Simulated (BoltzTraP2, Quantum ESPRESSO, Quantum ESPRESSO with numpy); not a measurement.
# CsH (invented, NiAs type): polar coupling, polarons and model mobilities

Wanted: Fröhlich constants, polaron energies and a first estimate of mobilities in CsH (invented, NiAs type). The cell was relaxed beforehand at this level; its volume lies 5.4 % over that of the starting entry.

Main program and level: Quantum ESPRESSO 7.5; DFT PBEsol, scalar-relativistic, plane waves, PseudoDojo norm-conserving pseudopotentials.

### 1. Starting point

It takes space group P6_3/mmc (No. 194, hexagonal). The conventional cell has a = 4.280 Å, b = 4.280 Å, c = 7.678 Å, α = 90.00°, β = 90.00°, γ = 120.00°. Cs has 6 H at 3.13 Å nearest. H has 6 Cs at 3.13 Å nearest. Farther neighbours are not listed.

### 2. Ground state

The self-consistent density of the unstrained cell, on which its band runs build.

Input file scf.in:

```
&control
   calculation = 'scf'
   prefix = 'x'
   outdir = './tmp'
   pseudo_dir = './pseudo'
   tprnfor = .true.
   tstress = .true.
/
&system
   ibrav = 0
   nat = 4
   ntyp = 2
   ecutwfc = 72.0
   occupations = 'fixed'
   nbnd = 12
/
&electrons
   conv_thr = 1.0d-12
   mixing_beta = 0.7
   electron_maxstep = 100
/
ATOMIC_SPECIES
 Cs    132.9055  Cs.upf
 H       1.0080  H.upf
CELL_PARAMETERS angstrom
     4.279858540    0.000000000    0.000000000
    -2.139929270    3.706466221    0.000000000
     0.000000000    0.000000000    7.678451730
ATOMIC_POSITIONS crystal
 Cs     0.000000000   0.000000000   0.000000000
 Cs     0.000000000   0.000000000   0.500000000
 H      0.333333333   0.666666667   0.250000000
 H      0.666666667   0.333333333   0.750000000
K_POINTS automatic
 6 6 4 0 0 0
```

Run with:

```bash
OMP_NUM_THREADS=1 mpirun -n 4 pw.x -nk 4 -in scf.in > scf.out
```

The log of the run:

```text
Program PWSCF v.7.5

     This program is part of the open-source Quantum ESPRESSO suite
     for quantum simulation of materials; please cite
         "P. Giannozzi et al., J. Phys.:Condens. Matter 21 395502 (2009);
         "P. Giannozzi et al., J. Phys.:Condens. Matter 29 465901 (2017);
         "P. Giannozzi et al., J. Chem. Phys. 152 154105 (2020);
     in publications or presentations arising from this work. More details at

     Message from routine setup:
[...]
Total force =     0.000000     Total SCF correction =     0.000000

     Computing stress (Cartesian axis) and pressure

          total   stress  (Ry/bohr**3)                   (kbar)     P=        0.05
   0.00000008  -0.00000000   0.00000000            0.01       -0.00        0.00
  -0.00000000   0.00000008   0.00000000           -0.00        0.01        0.00
   0.00000000   0.00000000   0.00000081            0.00        0.00        0.12

     Writing all to output data dir ./tmp/x.save/ :
     XML data file, charge density, pseudopotentials, collected wavefunctions

   JOB DONE.
[key lines of the parts left out:]
!    total energy              =     -95.82855021 Ry
convergence has been achieved in  11 iterations
```

It took 15 s on 4 MPI ranks of Arm Neoverse V2, shared host; peak memory 0.12 GiB; 58 s of CPU time.

This step gave:

| Item | Value |
| --- | --- |
| free energy | -1303.8138 eV |
| energy per atom | -325.9535 eV |
| volume per atom | 30.45 Å³ |
| pressure | 0.004667 GPa |
| gap on the ground-state mesh | 2.000 eV |

At this level the gap is 2.00 eV on the k-mesh of the self-consistent run, which can miss the band edges.

### 3. Curvature at the band edges

Central differences along 13 directions give the curvature at each extremum. Two step lengths are used, which the caption names.

Input file bands.in:

```
&control
  verbosity = 'high'
   calculation = 'bands'
   prefix = 'x'
   outdir = './tmp'
   pseudo_dir = './pseudo'
/
&system
  nbnd = 20
   ibrav = 0
   nat = 4
   ntyp = 2
   ecutwfc = 72.0
   occupations = 'fixed'
/
&electrons
  diago_full_acc = .true.
  diago_thr_init = 1.0d-9
   conv_thr = 1.0d-12
   mixing_beta = 0.7
   electron_maxstep = 100
/
ATOMIC_SPECIES
 Cs    132.9055  Cs.upf
 H       1.0080  H.upf
CELL_PARAMETERS angstrom
     4.279858540    0.000000000    0.000000000
    -2.139929270    3.706466221    0.000000000
     0.000000000    0.000000000    7.678451730
ATOMIC_POSITIONS crystal
 Cs     0.000000000   0.000000000   0.000000000
 Cs     0.000000000   0.000000000   0.500000000
 H      0.333333333   0.666666667   0.250000000
 H      0.666666667   0.333333333   0.750000000
K_POINTS crystal
 212
   0.000000000 -0.500000000  0.000000000 1
   0.027246426 -0.513623213  0.000000000 1
   0.000000000 -0.476403903  0.000000000 1
   0.000000000 -0.500000000  0.048882542 1
   0.019266132 -0.492948106  0.000000000 1
   0.019266132 -0.526318026  0.000000000 1
   0.019266132 -0.509633066  0.034565177 1
   0.019266132 -0.509633066 -0.034565177 1
      [... 204 more points cut here ...]
```

Run with:

```bash
OMP_NUM_THREADS=1 mpirun -n 4 pw.x -nk 4 -in bands.in > bands.out
```

The log of the run:

```text
[banner, memory and clock lines left out]
Program PWSCF v.7.5

     Atomic positions and unit cell read from directory:
     ./tmp/x.save/

     Message from routine setup:
     using ibrav=0 with symmetry is DISCOURAGED, use correct ibrav instead

     G-vector sticks info

     bravais-lattice index     =            0
     lattice parameter (alat)  =       8.0878  a.u.
     unit-cell volume          =     821.9771 (a.u.)^3
     number of atoms/cell      =            4
     number of atomic types    =            2
     number of electrons       =        20.00
[...]
10.9173  11.7362  12.3245  12.3297

          k = 0.0000-0.5501 0.0000 (  8490 PWs)   bands (ev):

[...]
10.9046  11.8173  12.1225  12.3581

          k = 0.0000-0.5774 0.0272 (  8482 PWs)   bands (ev):

[...]
10.9344  11.8352  12.0144  12.5847

     [... levels at further points cut ...]
          k = 0.0118-0.0118-0.0118 (  8448 PWs)   bands (ev):

   -17.8688 -17.7205  -5.4416  -4.2373  -4.2353  -4.0827  -4.0811  -3.9585
     1.8679   3.6058   6.1967   7.1784   8.6059   8.6186   9.5955   9.6075
     9.7657   9.7703   9.9536  10.6420

     XML data file, pseudopotentials, collected wavefunctions
```

The job ended after 2.7 min (4 MPI ranks; peak memory 0.09 GiB).

This step gave:

- gap: 2.000 eV
- least direct gap at the extrema: 2.000 eV

Principal masses from central differences at 0.008 and 0.03 1/Å; none where several bands meet, where no mass tensor could be fitted or where the gap at the point is too small for a parabola; 0.04 and 0.08 1/Å away from Γ, where the plane-wave count jumps with k. Band extrema:

```tsv
band	point	k1	k2	k3	valleys in the zone	degeneracy	E - E_VBM (eV)	direct gap there (eV)	m1 (m_e)	m2 (m_e)	m3 (m_e)	DOS mass of one valley (m_e)	conductivity mass (m_e)	non-parabolicity (1/eV)
conduction	M	0	-0.5	0	3	1	2	2	0.377	0.518	0.663	0.506	0.492	-
conduction	Γ	0	0	0	1	1	2.436	2.577	0.354	0.437	0.437	0.407	0.405	-
valence	M	0	-0.5	0	3	1	0	2	0.487	0.623	0.883	0.645	0.626	-
valence	Γ	0	0	0	1	1	-0.1414	2.577	0.427	0.879	0.879	0.691	0.65	-
```

The refined gap is 2.000 eV, within a few meV of the value on the ground-state mesh. Spin–orbit coupling is left out, and with these heavy atoms it can move the edges and change the masses.

### 4. Deformation potentials

Levels of different cells share no zero. Differences between bands need none; single edges are taken against the potential at the nuclei and a deep semicore band.

This step: DFT PBEsol, scalar-relativistic, plane waves, PseudoDojo norm-conserving pseudopotentials (Quantum ESPRESSO with numpy post-processing).

Numbers from this step:

```
modulus for uniform scaling (Voigt)     : 10.5 GPa
conduction volume potential             : 1.72 eV, from the deepest semicore band
valence volume potential                : -0.255 eV, from the deepest semicore band
longitudinal constants                  : 17.4, 17.4, 33.3 GPa, along x, y and z of the run's Cartesian frame, ions relaxed
effective acoustic potentials           : 1.75, 0.33 eV, electrons and holes, as the scattering model takes them: the volume part, with a shear part where a uniaxial potential or b and d were obtained; below cubic symmetry the r.m.s. over the strain directions that were run, each counted once
bulk modulus                            : 10.1 GPa
volume deformation potential of the gap : 1.976 eV, dE_gap/dlnV
pressure coefficient of the gap         : -194.7 meV/GPa
```

Central differences at +-0.01; hydro per unit volume strain; mean over a degenerate set; potential at the nuclei: smooth potential under a Gaussian of 0.2 Å, mean over atoms; neither reference gives absolute potentials. Deformation, by row:

```tsv
strain	band	point	kx (Å⁻¹)	ky (Å⁻¹)	kz (Å⁻¹)	dE/d(strain), from the electrostatic potential at the nuclei (eV)	the same from the deepest semicore band (eV)	lowest branch less the mean (eV)	highest branch less the mean (eV)
hydro	conduction	M	-0.734	0.424	0	1.815	1.72	-	-
hydro	conduction	Γ	0	0	0	-0.232	-0.326	-	-
hydro	valence	M	-0.734	0.424	0	-0.161	-0.255	-	-
xx	conduction	M	-0.734	0.424	0	1.739	1.75	-	-
xx	conduction	M	0	-0.848	0	1.474	1.484	-	-
xx	conduction	Γ	0	0	0	1.084	1.094	-	-
xx	valence	M	-0.734	0.424	0	-0.53	-0.52	-	-
xx	valence	M	0	-0.848	0	0.139	0.149	-	-
zz	conduction	M	-0.734	0.424	0	2.144	1.836	-	-
zz	conduction	Γ	0	0	0	-2.859	-3.166	-	-
zz	valence	M	-0.734	0.424	0	0.138	-0.169	-	-
```

One per cent more volume, by uniform scaling, moves the gap of 2.00 eV by +20 meV.

### 5. Linear response at Γ

The response to fields and displacements at Γ gives ε∞, the Born charges and the optical modes.

This step: DFT PBEsol, scalar-relativistic, plane waves, PseudoDojo norm-conserving pseudopotentials (Quantum ESPRESSO 7.5).

Input file ph.in:

```
phonons
&inputph
   prefix = 'x'
   outdir = './tmp'
   fildyn = 'g.dyn'
   tr2_ph = 1.0d-16
   epsil = .true.
/
0.000000000 0.000000000 0.000000000
```

scf.in is that of step 2.

Run with:

```bash
OMP_NUM_THREADS=1 mpirun -n 4 ph.x -nk 4 -in ph.in > ph.out
```

The log of the run:

```text
[banner, memory and clock lines left out]
Program PHONON v.7.5

     ./tmp/x.save/

     IMPORTANT: XC functional enforced from input :
     Exchange-correlation= PBESOL
                           (   1   4  10   8   0   0   0)
     Any further DFT definition will be discarded
     Please, verify this is what you really want

     G-vector sticks info

     Reading collected, re-writing distributed wavefunctions in ./tmp/

     Number and degeneracy of irreps per q-point
       N         xq(1)         xq(2)         xq(3)   N irreps
[...]
freq (   12) =      21.449681 [THz] =     715.484333 [cm-1]
 **************************************************************************

     Mode symmetry, D_6h(6/mmm) point group:

     freq (   1-   2) =         -5.7  [cm-1]   --> E_1u            I
     freq (   3-   3) =         -3.9  [cm-1]   --> A_2u            I
     freq (   4-   5) =         27.5  [cm-1]   --> E_2u
     freq (   6-   6) =         81.2  [cm-1]   --> B_2u
     freq (   7-   8) =        376.0  [cm-1]   --> E_1u            I
     freq (   9-   9) =        422.0  [cm-1]   --> A_2u            I
     freq (  10-  11) =        473.0  [cm-1]   --> E_2g            R
     freq (  12-  12) =        715.5  [cm-1]   --> B_1g
```

Run time: 4.2 min. Hardware: 4 MPI ranks; peak memory 0.19 GiB; 17 min of CPU time.

ε∞:

```
3.28 0.00 0.00
0.00 3.28 0.00
0.00 0.00 3.39
```

Born charge (rows field, columns displacement), before the sum rule (e), principal values of the symmetric part by kind of site:

```tsv
atom	atoms with these values	low	middle	high	mean
Cs1	2	1.11	1.11	1.16	1.13
H3	2	-1.16	-1.12	-1.12	-1.13
```

In full for Cs1:

```
1.11 0.00 0.00
0.00 1.11 0.00
0.00 0.00 1.16
```

Normalised displacements of the dynamical-matrix file; no sum rule. Modes at Γ, with each element's share of the kinetic energy (negative means imaginary):

```tsv
mode	frequency (cm⁻¹)	symmetry	Cs %	H %
1	-5.7	E_1u I	99	1
2	-5.7	E_1u I	99	1
3	-3.9	A_2u I	99	1
4	27.5	E_2u	100	0
5	27.5	E_2u	100	0
6	81.2	B_2u	100	0
7	376.0	E_1u I	1	99
8	376.0	E_1u I	1	99
9	422.0	A_2u I	1	99
10	473.0	E_2g R	0	100
11	473.0	E_2g R	0	100
12	715.5	B_1g	0	100
```

Displacements in mode 4 (27.5 cm⁻¹), the largest set to 1:
```
Cs1  0.00 -1.00  0.00
Cs2  0.00  1.00  0.00
H3   0.00  0.00  0.00
H4   0.00  0.00  0.00
```

Displacements in mode 10 (473.0 cm⁻¹), the largest set to 1:
```
Cs1  0.00  0.00  0.00
Cs2  0.00  0.00  0.00
H3   0.00 -1.00  0.00
H4   0.00  1.00  0.00
```

The principal values of the ε∞ are 3.28, 3.28 and 3.39. Mean Born charge (rows field, columns displacement), before the sum rule: Cs1 1.13, H3 -1.13 e.

### 6. dynmat.x

The dynamical matrix is diagonalised with the sum rule, and the modes' dipoles give the ionic part of the static constant.

Input file dynmat.in:

```
&input
   fildyn = 'g.dyn'
   asr = 'simple'
   fileig = 'dynmat.eig'
   lperm = .true.
/
```

Run with:

```bash
dynmat.x -in dynmat.in > dynmat.out
```

The log of the run:

```text
[banner, memory and clock lines left out]
Program DYNMAT v.7.5

     Reading Dynamical Matrix from file g.dyn
     ...Force constants read
     ...epsilon and Z* read
     A direction for q was not specified:TO-LO splitting will be absent

     Polarizability (A^3 units)
     multiply by 0.564089 for Clausius-Mossotti correction
        22.104047   -0.000000   -0.000000
        -0.000000   22.104047   -0.000000
         0.000000    0.000000   23.205145

     IR activities are in (D/A)^2/amu units

# mode   [cm-1]    [THz]      IR
    1      0.00    0.0000    0.0000
[...]
freq (    8) =      11.357785 [THz] =     378.854922 [cm-1]
[...]
freq (    9) =      12.698221 [THz] =     423.567067 [cm-1]
[...]
freq (   10) =      14.249784 [THz] =     475.321640 [cm-1]
[...]
freq (   11) =      14.249784 [THz] =     475.321640 [cm-1]
[...]
freq (   12) =      21.478423 [THz] =     716.443069 [cm-1]
[...]
(  0.000000   0.000000    -0.000000   0.000000    -0.707107   0.000000   )
 ( -0.000000   0.000000     0.000000   0.000000     0.707107   0.000000   )
 **************************************************************************
```

Run time: 0.47 s. Hardware: 1 thread; peak memory 0.19 GiB.

Unit eigenvectors of the mass-weighted matrix after the sum rule; no LO-TO term. Modes at Γ, with each element's share of the kinetic energy:

```tsv
mode	frequency (cm⁻¹)	symmetry	Cs %	H %
1	0.0	E_1u I	99	1
2	0.0	E_1u I	99	1
3	0.0	A_2u I	99	1
4	27.8	E_2u	100	0
5	27.8	E_2u	100	0
6	81.3	B_2u	100	0
7	378.8	E_1u I	1	99
8	378.8	E_1u I	1	99
9	423.6	A_2u I	1	99
10	475.3	E_2g R	0	100
11	475.3	E_2g R	0	100
12	716.4	B_1g	0	100
```

Each mode apart, no LO-TO term. Lines of the infrared spectrum (strongest = 100):

```tsv
position (cm⁻¹)	lines merged	label	IR intensity, relative
28	2	E_2u	0.0
81	1	B_2u	0.0
379	2	E_1u I	100
424	1	A_2u I	54
475	2	E_2g R	0.0
716	1	B_1g	0.0
```

ε₀ (ions relaxed, fixed cell):

```
10.27  0.00  0.00
 0.00 10.27  0.00
 0.00  0.00  9.46
```

The highest mode in this list at Γ, 716.4 cm⁻¹, is mostly motion of H (100 % of the kinetic energy). The strongest infrared line lies at 379 cm⁻¹ (E_1u I), followed by 424 (A_2u I).

### 7. Zone-centre modes with the field of longitudinal waves

Input file dynmat.in:

```
&input
   fildyn = 'g.dyn'
   asr = 'simple'
   fileig = 'dynmat.eig'
   q(1) = 1.0
   q(2) = 0.0
   q(3) = 0.0
/
```

Run with:

```bash
dynmat.x -in dynmat.in > dynmat.out
```

The log of the run:

```text
[banner, memory and clock lines left out]
Program DYNMAT v.7.5

     Reading Dynamical Matrix from file g.dyn
     ...Force constants read
     ...epsilon and Z* read

     Polarizability (A^3 units)
     multiply by 0.564089 for Clausius-Mossotti correction
        22.104047   -0.000000   -0.000000
        -0.000000   22.104047   -0.000000
         0.000000    0.000000   23.205145

     IR activities are in (D/A)^2/amu units

# mode   [cm-1]    [THz]      IR
    1      0.00    0.0000    0.0000
    2      0.00    0.0000    0.0000
    3      0.00    0.0000    0.0000
[...]
freq (    8) =      12.698221 [THz] =     423.567067 [cm-1]
[...]
freq (    9) =      14.249784 [THz] =     475.321640 [cm-1]
[...]
freq (   10) =      14.249784 [THz] =     475.321640 [cm-1]
[...]
freq (   11) =      20.100686 [THz] =     670.486709 [cm-1]
[...]
freq (   12) =      21.478423 [THz] =     716.443069 [cm-1]
[...]
(  0.000000   0.000000     0.000000   0.000000    -0.707107   0.000000   )
 (  0.000000   0.000000    -0.000000   0.000000     0.707107   0.000000   )
 **************************************************************************
```

Run time: 0.47 s. Hardware: 1 thread; peak memory 0.19 GiB.

(Part 1 of 2 ends here.)

[Launcher and loader lines and one remark on files are left out of these logs.]

[Logs are printed without paths, hosts, clocks, repeated set-up lines and the standing remarks that a program may print on its own settings, such as how far it seeks lower states.]

[Hosts, paths, dates, database ids (printed as entryN), source tags and the programs' standing remarks are cut or masked in the printed files.]
